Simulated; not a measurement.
# CsPt (built on the sites of a database entry of LiPt): from the cell to its phonons

Wanted: phonon frequencies of CsPt (built on the sites of a database entry of LiPt) and what follows from them.

Method: DFT PBEsol, scalar-relativistic, plane waves, norm-conserving pseudopotentials.

The structure was built from a prototype and need not be the compound's stable phase.

### 1. The starting structure

It takes space group P-6m2 (No. 187, hexagonal). The conventional cell has a = 3.865 Å, b = 3.865 Å, c = 5.988 Å, α = 90.00°, β = 90.00°, γ = 120.00°. Nearest to Cs lie 6 Pt at 3.73 Å and 6 Cs at 3.87 Å. Nearest to Pt lie 6 Cs at 3.73 Å. Farther neighbours are not listed.

### 2. Relaxation, k-mesh 12×12×8

Harmonic phonons are second derivatives at a point where the forces vanish, and they are wanted at zero stress, so atoms and cell are relaxed first.

File input.yaml:

```yaml
crystal:
  lattice:
    - [3.86544, 0.0, 0.0]
    - [-1.93272, 3.34757, 0.0]
    - [0.0, 0.0, 5.98803]
  atoms:
    - { symbol: Cs, position: [0.0, 0.0, 0.5] }
    - { symbol: Pt, position: [0.6666666667, 0.3333333333, 0.0] }
kpoints:
  mp_grid: { grid: [12, 12, 8] }
hamiltonian:
  xc: pbesol
  pseudopotentials: { kind: nc }
scf:
  occupations: { method: gaussian, width: 0.1 }
output:
  forces: true
  stress: true
  eigenvalues: true
  write_density: true
  write_potential: true
  elf: true
  volumetric_format: npy
relax:
  adjacent_minimum: "off"
  f_tol: 0.005
  max_steps: 80
  cell: { stress_tol: 0.05 }
```

On the command line:

```
> dft run input.yaml --threads 8 --pin off --max-ram 14336MiB --backend cpu --events-out ev --progress --plain --runs-dir out
```

Numbers of over 12 decimals in the logs are rounded to 6 here.

Log:

```text
Engine: dft, x86_64-unknown-linux-gnu
Pseudopotentials: kind: nc
Pseudopotential: Cs, nc, valence charge 9, recommended cutoff 680.284656 eV (normal), Cs.nc.paw (PseudoDojo's, or run here from an input of PseudoDojo's: the run reads no file of this project's for it)
Pseudopotential: Pt, nc, valence charge 18, recommended cutoff 1142.878222 eV (normal), Pt.nc.paw (PseudoDojo's, or run here from an input of PseudoDojo's: the run reads no file of this project's for it)
Functional definition: PBEsol
  exchange = pbesol_x
  correlation = pbesol_c
Crystal: 2 atoms, lattice volume = 77.484 Å³
Basis set: ecut = 1142.878222 eV, 6825 PW (Γ), exchange–correlation on 90×90×144 points (8 copies of the dense FFT grid, shifted against one another)
Bands: 18, of which v1, the nominal top of the filled ones, is band 14 counted from 1 (13 counted from 0)
Symmetry: 12 space group operations
Space group: P-6m2 (ITA 187), of the structure as read, at distance tolerance 4.3e-5 Å
k-points: 95 of 1152 (time reversal used)
Non-local potential: Cs, projectors of the file, l = 0: 2, l = 1: 2, l = 2: 2, l = 3: 2
Non-local potential: Pt, projectors of the file, l = 0: 2, l = 1: 2, l = 2: 2, l = 3: 2
Initial density: superposition of atomic densities (chi_scale 0.1, normalization cell, long waves kept (reshape's long-wave potential 0.01 eV rms))
Initial wavefunctions: pseudopotential atomic-orbital guess
Functional: x = pbesol(κ = 0.804, μ = 0.123457), c = pbesol(β = 0.046)
SCF iter   1: F=—  HF=-4192.797774 eV  |F-HF|=—  |Δ(HF+E_count)|=         —  Δρ=2.02e-1  dr2=8.64e1  ethr=3.10e-3  ⟨swp⟩=9.4  Hψ=12222  notcnv=0
preconditioner: auto → Kerker (q_TF=auto, 2.289 Å⁻¹)  [metal: Δε(μ)=0.004 eV  Ē_g=6.639 eV  σ=0.100 eV  W_gap=0.02  n_scr=22 (ndim 8)  ℏωp=17.4 eV  f_vac=0.000  D(μ)=5.74/eV (n_scr^D=54)]
SCF iter   2: F=—  HF=-4188.831488 eV  |F-HF|=—  |Δ(HF+E_count)|=    3.97e0  Δρ=1.03e-1  dr2=9.77e0  ethr=3.10e-3  ⟨swp⟩=4.8  Hψ=6293  notcnv=0  defer=1
SCF iter   3: F=—  HF=-4186.687701 eV  |F-HF|=—  |Δ(HF+E_count)|=    2.14e0  Δρ=3.53e-2  dr2=1.16e0  ethr=3.10e-3  ⟨swp⟩=2.6  Hψ=4156  notcnv=0  defer=30
SCF iter   4: F=—  HF=-4186.447957 eV  |F-HF|=—  |Δ(HF+E_count)|=   2.40e-1  Δρ=7.30e-3  dr2=8.04e-2  ethr=3.10e-3  ⟨swp⟩=2.0  Hψ=3309  notcnv=0  defer=30
SCF iter   5: F=—  HF=-4186.436850 eV  |F-HF|=—  |Δ(HF+E_count)|=   1.11e-2  Δρ=1.84e-3  dr2=1.12e-2  ethr=2.98e-4  ⟨swp⟩=2.0  Hψ=2957  notcnv=0  defer=25
SCF iter   6: F=—  HF=-4186.435099 eV  |F-HF|=—  |Δ(HF+E_count)|=   1.75e-3  Δρ=1.54e-3  dr2=7.09e-3  ethr=4.15e-5  ⟨swp⟩=2.5  Hψ=2716  notcnv=0  defer=25
SCF iter   7: F=—  HF=-4186.434149 eV  |F-HF|=—  |Δ(HF+E_count)|=   9.50e-4  Δρ=9.76e-4  dr2=3.21e-3  ethr=2.63e-5  ⟨swp⟩=1.0  Hψ=1685  notcnv=0  defer=25
SCF iter   8: F=—  HF=-4186.433668 eV  |F-HF|=—  |Δ(HF+E_count)|=   4.80e-4  Δρ=7.63e-4  dr2=1.75e-3  ethr=1.19e-5  ⟨swp⟩=1.0  Hψ=1685  notcnv=0  defer=25
SCF iter   9: F=—  HF=-4186.433309 eV  |F-HF|=—  |Δ(HF+E_count)|=   3.60e-4  Δρ=2.79e-4  dr2=2.62e-4  ethr=6.48e-6  ⟨swp⟩=1.4  Hψ=1730  notcnv=0  defer=25
SCF iter  10: F=—  HF=-4186.433240 eV  |F-HF|=—  |Δ(HF+E_count)|=   6.89e-5  Δρ=5.26e-5  dr2=1.80e-6  ethr=9.71e-7  ⟨swp⟩=2.2  Hψ=2367  notcnv=0  defer=25
SCF iter  11: F=—  HF=-4186.433212 eV  |F-HF|=—  |Δ(HF+E_count)|=   2.77e-5  Δρ=2.14e-5  dr2=2.43e-7  ethr=6.66e-9  ⟨swp⟩=2.4  Hψ=3127  notcnv=0  defer=25
SCF iter  12: F=-4186.433212 eV  HF=-4186.433212 eV  |F-HF|=6.57e-9  |Δ(HF+E_count)|=   1.71e-8  Δρ=6.53e-6  dr2=2.88e-8  ethr=3.70e-10  ⟨swp⟩=15.5  Hψ=16639  notcnv=0
SCF 1 converged in 12 iterations: F = -4186.433212 eV  dr2 = 2.88e-8
relax step   1: F+E_penalty+E_count = -4186.43321202 eV  Δ(F+E_penalty+E_count) = +0.000e0 eV  max|allowed force component| = 1.850e-17 eV/Å  Δτ_max = 0.0000 Å  P = -5.818 GPa  Ω = 77.484 Å³  (12 SCF iters, dr2 threshold 1.00e-7 eV, accepted)
Crystal: 2 atoms, lattice volume = 69.849 Å³
Basis set: ecut = 1142.878222 eV, 6133 PW (Γ), exchange–correlation on 90×90×144 points (8 copies of the dense FFT grid, shifted against one another)
Initial density: handed on by an earlier stage of this run
Initial wavefunctions: those handed on with the density
iter 1 solved again at ethr=8.49e-4 eV; its pass at ethr=3.10e-3 eV (dr2=2.29e-1 eV) is discarded
SCF iter   1: F=—  HF=-4186.761115 eV  |F-HF|=—  |Δ(HF+E_count)|=         —  Δρ=1.27e-2  dr2=2.28e-1  ethr=8.49e-4  ⟨swp⟩=1.0  Hψ=14061  notcnv=0
preconditioner: auto → Kerker (q_TF=auto, 2.329 Å⁻¹)  [metal: Δε(μ)=0.028 eV  Ē_g=7.292 eV  σ=0.100 eV  W_gap=0.15  n_scr=22 (ndim 8)  ℏωp=18.3 eV  f_vac=0.000  D(μ)=2.03/eV (n_scr^D=22)]
SCF iter   2: F=—  HF=-4186.724321 eV  |F-HF|=—  |Δ(HF+E_count)|=   3.68e-2  Δρ=3.91e-3  dr2=1.50e-2  ethr=8.44e-4  ⟨swp⟩=2.0  Hψ=2245  notcnv=0
SCF iter   3: F=—  HF=-4186.721760 eV  |F-HF|=—  |Δ(HF+E_count)|=   2.56e-3  Δρ=1.87e-3  dr2=9.90e-3  ethr=5.56e-5  ⟨swp⟩=1.6  Hψ=2370  notcnv=0
SCF iter   4: F=—  HF=-4186.718193 eV  |F-HF|=—  |Δ(HF+E_count)|=   3.57e-3  Δρ=6.66e-4  dr2=1.49e-3  ethr=3.67e-5  ⟨swp⟩=2.0  Hψ=1900  notcnv=0
SCF iter   5: F=—  HF=-4186.717695 eV  |F-HF|=—  |Δ(HF+E_count)|=   4.98e-4  Δρ=3.74e-4  dr2=1.02e-4  ethr=5.52e-6  ⟨swp⟩=2.3  Hψ=2567  notcnv=0
SCF iter   6: F=—  HF=-4186.717680 eV  |F-HF|=—  |Δ(HF+E_count)|=   1.56e-5  Δρ=6.50e-5  dr2=2.27e-6  ethr=3.77e-7  ⟨swp⟩=2.5  Hψ=2925  notcnv=0  defer=1
SCF iter   7: F=—  HF=-4186.717682 eV  |F-HF|=—  |Δ(HF+E_count)|=   2.39e-6  Δρ=2.07e-5  dr2=2.22e-7  ethr=8.40e-9  ⟨swp⟩=2.3  Hψ=2851  notcnv=0  defer=1
SCF iter   8: F=-4186.717682 eV  HF=-4186.717682 eV  |F-HF|=7.82e-9  |Δ(HF+E_count)|=   1.77e-7  Δρ=5.37e-6  dr2=1.49e-8  ethr=7.41e-10  ⟨swp⟩=13.6  Hψ=15643  notcnv=0
SCF 2 converged in 8 iterations: F = -4186.717682 eV  dr2 = 1.49e-8
relax step   2: F+E_penalty+E_count = -4186.71768243 eV  Δ(F+E_penalty+E_count) = -2.845e-1 eV  max|allowed force component| = 6.939e-18 eV/Å  Δτ_max = 0.0000 Å  P = -5.411 GPa  Ω = 69.849 Å³  energy of the carried Pulay correction = +3.158e-4 eV  (8 SCF iters, dr2 threshold 2.00e-7 eV, accepted)
Crystal: 2 atoms, lattice volume = 59.992 Å³
Basis set: ecut = 1142.878222 eV, 5213 PW (Γ), exchange–correlation on 90×90×144 points (8 copies of the dense FFT grid, shifted against one another)
iter 1 solved again at ethr=1.77e-3 eV; its pass at ethr=3.10e-3 eV (dr2=4.77e-1 eV) is discarded
SCF iter   1: F=—  HF=-4187.104439 eV  |F-HF|=—  |Δ(HF+E_count)|=         —  Δρ=2.01e-2  dr2=4.76e-1  ethr=1.77e-3  ⟨swp⟩=1.0  Hψ=14024  notcnv=0
preconditioner: auto → Kerker (q_TF=auto, 2.388 Å⁻¹)  [metal: Δε(μ)=0.006 eV  Ē_g=7.691 eV  σ=0.100 eV  W_gap=0.03  n_scr=22 (ndim 8)  ℏωp=19.8 eV  f_vac=0.000  D(μ)=1.70/eV (n_scr^D=8)]
SCF iter   2: F=—  HF=-4187.024910 eV  |F-HF|=—  |Δ(HF+E_count)|=   7.95e-2  Δρ=5.75e-3  dr2=3.01e-2  ethr=1.76e-3  ⟨swp⟩=2.0  Hψ=2362  notcnv=0
SCF iter   3: F=—  HF=-4187.020114 eV  |F-HF|=—  |Δ(HF+E_count)|=   4.80e-3  Δρ=2.95e-3  dr2=1.79e-2  ethr=1.11e-4  ⟨swp⟩=1.1  Hψ=2093  notcnv=0
SCF iter   4: F=—  HF=-4187.013701 eV  |F-HF|=—  |Δ(HF+E_count)|=   6.41e-3  Δρ=9.62e-4  dr2=2.26e-3  ethr=6.64e-5  ⟨swp⟩=2.3  Hψ=2248  notcnv=0
SCF iter   5: F=—  HF=-4187.013016 eV  |F-HF|=—  |Δ(HF+E_count)|=   6.85e-4  Δρ=4.81e-4  dr2=1.43e-4  ethr=8.37e-6  ⟨swp⟩=2.1  Hψ=2601  notcnv=0
SCF iter   6: F=—  HF=-4187.012993 eV  |F-HF|=—  |Δ(HF+E_count)|=   2.28e-5  Δρ=7.39e-5  dr2=2.72e-6  ethr=5.31e-7  ⟨swp⟩=2.4  Hψ=3179  notcnv=0
SCF iter   7: F=-4187.012994 eV  HF=-4187.012994 eV  |F-HF|=5.12e-8  |Δ(HF+E_count)|=   1.47e-6  Δρ=1.93e-5  dr2=1.66e-7  ethr=7.41e-10  ⟨swp⟩=14.7  Hψ=19062  notcnv=0
SCF 3 converged in 7 iterations: F = -4187.012994 eV  dr2 = 1.66e-7
relax step   3: F+E_penalty+E_count = -4187.01299449 eV  Δ(F+E_penalty+E_count) = -2.953e-1 eV  max|allowed force component| = 9.252e-18 eV/Å  Δτ_max = 0.0000 Å  P = -3.727 GPa  Ω = 59.992 Å³  energy of the carried Pulay correction = +7.707e-4 eV  (7 SCF iters, dr2 threshold 2.00e-7 eV, accepted)
[...]
relax step   4: F+E_penalty+E_count = -4187.15423325 eV  Δ(F+E_penalty+E_count) = -1.412e-1 eV  max|allowed force component| = 9.252e-18 eV/Å  Δτ_max = 0.0000 Å  P = -0.825 GPa  Ω = 53.116 Å³  energy of the carried Pulay correction = +1.125e-3 eV  (7 SCF iters, dr2 threshold 2.00e-7 eV, accepted)
[...]
relax step   5: F+E_penalty+E_count = -4187.16288751 eV  Δ(F+E_penalty+E_count) = -8.654e-3 eV  max|allowed force component| = 6.476e-17 eV/Å  Δτ_max = 0.0000 Å  P = +2.745 GPa  Ω = 48.743 Å³  energy of the carried Pulay correction = +1.365e-3 eV  (7 SCF iters, dr2 threshold 2.00e-7 eV, accepted)
[...]
relax step   6: F+E_penalty+E_count = -4187.18395377 eV  Δ(F+E_penalty+E_count) = -2.107e-2 eV  max|allowed force component| = 2.197e-17 eV/Å  Δτ_max = 0.0000 Å  P = -0.248 GPa  Ω = 51.616 Å³  energy of the carried Pulay correction = +1.203e-3 eV  (7 SCF iters, dr2 threshold 2.00e-7 eV, accepted)
[...]
relax step   7: F+E_penalty+E_count = -4187.18508495 eV  Δ(F+E_penalty+E_count) = -1.131e-3 eV  max|allowed force component| = 9.252e-18 eV/Å  Δτ_max = 0.0000 Å  P = -0.030 GPa  Ω = 51.264 Å³  energy of the carried Pulay correction = +1.222e-3 eV  (6 SCF iters, dr2 threshold 2.00e-7 eV, accepted)
[...]
relax step   8: F+E_penalty+E_count = -4187.18509030 eV  Δ(F+E_penalty+E_count) = -5.348e-6 eV  max|allowed force component| = 2.544e-17 eV/Å  Δτ_max = 0.0000 Å  P = -0.002 GPa  Ω = 51.238 Å³  energy of the carried Pulay correction = +1.223e-3 eV  (5 SCF iters, dr2 threshold 7.84e-9 eV, accepted)
Basis set: ecut = 1142.878222 eV, 4489 PW (Γ), exchange–correlation on 80×80×128 points (8 copies of the dense FFT grid, shifted against one another)
Initial wavefunctions: pseudopotential atomic-orbital guess (no wavefunctions were taken with the density)
iter 1 solved again at ethr=3.67e-6 eV; its pass at ethr=3.10e-3 eV (dr2=9.91e-4 eV) is discarded
SCF iter   1: F=—  HF=-4187.184030 eV  |F-HF|=—  |Δ(HF+E_count)|=         —  Δρ=2.15e-4  dr2=7.80e-7  ethr=3.67e-6  ⟨swp⟩=3.5  Hψ=16956  notcnv=0
eigensolver tolerance schedule: the retry pair's looser diagonalisation over-reported the residual by 1268.76 of it (diagonalisation noise at an unbounded share of the residual, at the tolerance the schedule requests for it); recorded, not acted on — ethr = c·dr2/N_el stays at c = 1.0e-1
preconditioner: auto → Kerker (q_TF=auto, 2.452 Å⁻¹)  [metal: Δε(μ)=0.023 eV  Ē_g=8.412 eV  σ=0.100 eV  W_gap=0.13  n_scr=10 (ndim 8)  ℏωp=21.4 eV  f_vac=0.000  D(μ)=1.14/eV (n_scr^D=2)]
SCF iter   2: F=—  HF=-4187.184206 eV  |F-HF|=—  |Δ(HF+E_count)|=   1.76e-4  Δρ=1.10e-4  dr2=2.05e-7  ethr=2.89e-9  ⟨swp⟩=2.8  Hψ=3473  notcnv=0
SCF iter   3: F=—  HF=-4187.184207 eV  |F-HF|=—  |Δ(HF+E_count)|=   1.15e-6  Δρ=3.56e-6  dr2=4.22e-9  ethr=7.59e-10  ⟨swp⟩=2.0  Hψ=2666  notcnv=0
SCF iter   4: F=—  HF=-4187.184207 eV  |F-HF|=—  |Δ(HF+E_count)|=  9.00e-10  Δρ=1.06e-6  dr2=1.56e-10  ethr=1.56e-11  ⟨swp⟩=2.0  Hψ=2936  notcnv=0
SCF iter   5: F=—  HF=-4187.184207 eV  |F-HF|=—  |Δ(HF+E_count)|=  8.19e-12  Δρ=5.17e-7  dr2=4.58e-11  ethr=1.00e-12  ⟨swp⟩=9.7  Hψ=11502  notcnv=0
SCF iter   6: F=-4187.184207 eV  HF=-4187.184207 eV  |F-HF|=9.09e-13  |Δ(HF+E_count)|=  5.46e-12  Δρ=5.02e-8  dr2=1.65e-12  ethr=1.00e-12  ⟨swp⟩=6.9  Hψ=8301  notcnv=0
SCF 9 converged in 6 iterations: F = -4187.184207 eV  dr2 = 1.65e-12
relax step   9: F+E_penalty+E_count = -4187.18420742 eV  Δ(F+E_penalty+E_count) = +8.829e-4 eV  max|allowed force component| = 1.850e-17 eV/Å  Δτ_max = 0.0000 Å  P = -0.005 GPa  Ω = 51.238 Å³  stress off target by 5.05e-3 GPa  SCF on the basis re-selected at this cell (its energy is not comparable with the rows above)  (6 SCF iters)
basis re-selected at this cell: Δ(F+E_penalty+E_count) = +8.829e-4 eV, ΔP = -0.003 GPa vs the last step (what re-selecting the basis moved, of the pressure what is left beyond the Pulay correction that the steps carried, after the strain that the cell walked since its last selection, with what the two solves' SCF thresholds leave and, on support functions, any second-order correction that the steps lacked; it is no measure of the basis error at this ecutwfc). The dense FFT grid was sized anew with the basis: this SCF ran on 40×40×64 points, the steps before it on 45×45×72, so part of this shift can come from that change (see relax.cell in the input reference). [rest of the remark cut]
SCF converged after 6 iterations
Free energy (F): -4187.184207 eV
Harris-Foulkes:  -4187.184207 eV  (|F-HF|=9.09e-13)
Internal energy: -4187.178531 eV  (E = F + TS)
E sigma→0 (E₀):  -4187.181369 eV
Entropy (-TS):   -0.005676 eV (-2.838 meV/atom)
Fermi energy:    13.065614 eV
--- Per-component energies (eV) ---
  E_band       = -272.986438
  E_kinetic    = 1160.977039
  E_local      = -3147.918210  (includes V_loc(G=0)·N_el)
  E_nonlocal   = 305.309814
  E_hartree    = 999.991662
  E_xc         = -830.609990
  E_vxc        = -591.338422  (∫ρ·V_xc dr)
  E_ewald      = -2674.928847
  E_smearing   = -0.005676  (= −TS)
  E_closure    = -0.000000  (closes the sum)
  Σ components = -4187.184207   (vs F -4187.184207, Δ=0.00e0)
--- Forces (eV/Å), atoms counted from 1 ---
  atom   1  Cs    -0.00000000     0.00000000     0.00000000
  atom   2  Pt    -0.00000000     0.00000000     0.00000000
  max |Σ_I F_I| component: 1.11e-16 eV/Å
--- Stress (GPa, compression-positive) ---
       -0.005049      -0.000000       0.000000
        0.000000      -0.005049      -0.000000
        0.000000      -0.000000      -0.003845
  P = ⅓ Tr σ = -0.0046 GPa (-0.046 kbar)
--- Band table (eV; the first three rows and the last of 95) ---
  k-point 0: bands = [... 10 lower, 11.3279, 11.3279, 12.0643, 12.0643, 15.7653, 18.0797, 18.2001, 18.2001]
  k-point 1: bands = [... 10 lower, 11.3205, 11.3205, 12.0684, 12.0684, 15.7319, 17.5695, 18.2368, 18.2368]
  k-point 2: bands = [... 10 lower, 11.3035, 11.3035, 12.0771, 12.0771, 15.5899, 16.4558, 18.3317, 18.3317]
  k-point 94: bands = [... 10 lower, 11.0419, 11.2565, 11.5051, 14.2480, 15.1020, 18.6917, 19.0175, 19.4499]
--- Relaxed structure (8 steps of the walk, 8 accepted, 1 SCFs on fresh bases) ---
  F+E_penalty+E_count = -4187.18420742 eV   max|allowed force component| = 1.850e-17 eV/Å   (the final SCF, on the basis selected at the relaxed cell)
  cell:  # Å, volume = 51.2381 Å³
    - [3.284623, -6.448370016908323e-17, 0]
    - [-1.642311, 2.844567, 0]
    - [0, 0, 5.483921]
  atoms:
    - { symbol: Cs, position: [-2.7755575615628914e-17, 0, 0.500000] }
    - { symbol: Pt, position: [0.666667, 0.333333, 0] }
```

It took 46 s on 8 threads of AMD EPYC 7R43, shared host; peak memory 1 GiB; 5.9 min of CPU time.

Relaxation path:

```
step  energy less that of the first step (eV)  largest force component (eV/Å)  pressure (GPa)  volume (Å³)
   1                                   0.0000                          0.0000           -5.82        77.48
   2                                  -0.2845                          0.0000           -5.41        69.85
   3                                  -0.5798                          0.0000           -3.73        59.99
   4                                  -0.7210                          0.0000           -0.83        53.12
   5                                  -0.7297                          0.0000            2.75        48.74
   6                                  -0.7507                          0.0000           -0.25        51.62
   7                                  -0.7519                          0.0000           -0.03        51.26
   8                                  -0.7519                          0.0000            0.00        51.24
  9*                                  -0.7510                          0.0000            0.00        51.24
```

Relaxation steps marked * repeat the geometry before them on a plane-wave basis chosen anew for their cell, so energy and pressure can jump there.

The run keeps the 12 symmetry operations that it works with, so distortions that break them were not tested.

```csv
cell as run,before,after,change
a (Å),3.865,3.285,-15.0 %
b (Å),3.865,3.285,-15.0 %
c (Å),5.988,5.484,-8.4 %
volume (Å³/atom),38.74,25.62,-33.9 %
```

The relaxed structure:

```xyz
2
Lattice="3.2846 0.0000 0.0000 -1.6423 2.8446 0.0000 0.0000 0.0000 5.4839" Properties=species:S:1:pos:R:3 pbc="T T T"
Cs    0.0000    0.0000    2.7420
Pt    1.6423    0.9482    0.0000
```

This step gave:

- pressure: -0.004648 GPa
- volume per atom: 25.62 Å³
- gap on the k-mesh: 0 eV

ELF in the ac plane at fractional y = 0.333, with atoms of Pt within 0.2 Å of it. It is the smooth field of the valence electrons, not physical close to the nuclei.

Ten even steps from '_' (0.00) to '@' (0.88):
```
--::::::::::--++##%%**::--##%%**==
--::::::::::--==**%%%%##%%%%%%**==
--::::::::::--==++####%%%%##**++--
--::::::::::--====++++++++++++==--
::::......::----================--
............::::--==========----::
................::------------::..
....::::..........::::::::::......
::--==++==--::....................
++**######**==::..__________..::--
##%%@@@@@@%%##==::..________..--++
%%@@@@@@@@@@%%**--..________::==**
@@@@@@@@@@@@%%##==..______..::++##
@@@@@@@@@@@@@@##==..______..::++##
@@@@@@@@@@@@%%##==..______..::++##
%%@@@@@@@@@@%%**--..________::==**
##%%@@@@@@%%##==::..________..--++
++**######**==::..__________..::--
::--==++==--::....................
....::::..........::::::::::......
................::------------::..
............::::--==========----::
::::......::----================--
--::::::::::--====++++++++++++==--
--::::::::::--==++####%%%%##**++--
--::::::::::--==**%%%%##%%%%%%**==
--::::::::::--++##%%**::--##%%**==
::::::::::::--++##%%==____++%%**==
```
Columns run along a (3.3 Å), rows up along c (5.5 Å). Atoms in or near the plane, at fractional coordinates: Pt at (0.67, 0.00).

Electrostatic potential energy in the ac plane at fractional y = 0.333, with atoms of Pt within 0.2 Å of it. With pseudopotentials it is smooth inside the atoms' cores, unlike the true potential.

Values in eV, 23 rows by 14 columns, each cell a mean:
```
  10   15   16   16   13    4  -20  -78 -136 -150 -148 -114  -45   -5
  12   15   16   16   14    8   -6  -38  -87 -120 -109  -62  -20    2
  14   16   16   16   15   11    5   -8  -26  -40  -34  -17   -1    9
  15   16   16   16   16   14   11    7    1   -2   -1    4    9   13
  15   16   16   16   15   15   14   13   11   10   11   12   13   14
  14   14   14   14   14   14   14   14   14   14   14   14   14   14
  12   12   11   12   12   13   14   14   14   14   14   14   14   13
  10    8    8    8    9   11   12   13   14   14   14   13   13   11
   6    4    3    3    5    8   10   12   13   13   13   12   11    9
   2   -2   -4   -3    1    5    8   10   12   12   12   11    9    6
  -1   -6   -8   -7   -2    3    7   10   11   11   11   10    8    5
  -1   -6   -8   -7   -2    3    7   10   11   11   11   10    8    5
   2   -2   -5   -4    0    5    8   10   11   12   12   11    9    6
   5    3    1    2    4    7   10   11   12   13   12   12   11    8
   9    8    7    7    9   10   12   13   13   14   14   13   12   11
  12   11   11   11   12   13   13   14   14   14   14   14   14   13
  14   14   14   14   14   14   14   14   14   14   14   14   14   14
  15   15   15   15   15   15   14   13   12   12   12   13   14   15
  15   16   16   16   16   14   12    8    4    2    3    6   10   13
  14   16   16   16   15   12    6   -5  -19  -31  -26  -12    1    9
  12   15   16   16   14    8   -4  -32  -75 -105  -95  -53  -16    3
  10   15   16   16   13    4  -18  -72 -131 -150 -146 -106  -41   -4
   9   14   16   16   12    2  -27  -97 -146 -151 -151 -127  -57   -9
```
Columns run along a (3.3 Å; values clipped at the 3rd and 97th percentile), rows up along c (5.5 Å). Atoms in or near the plane, at fractional coordinates: Pt at (0.67, 0.00).

(Part 1 of 3 ends here.)

[Logs are printed without paths, hosts, clocks, repeated set-up lines and the standing remarks that a program may print on its own settings, such as how far it seeks lower states.]

[Hosts, paths, dates, database ids (printed as entryN), source tags and the programs' standing remarks are cut or masked in the printed files.]
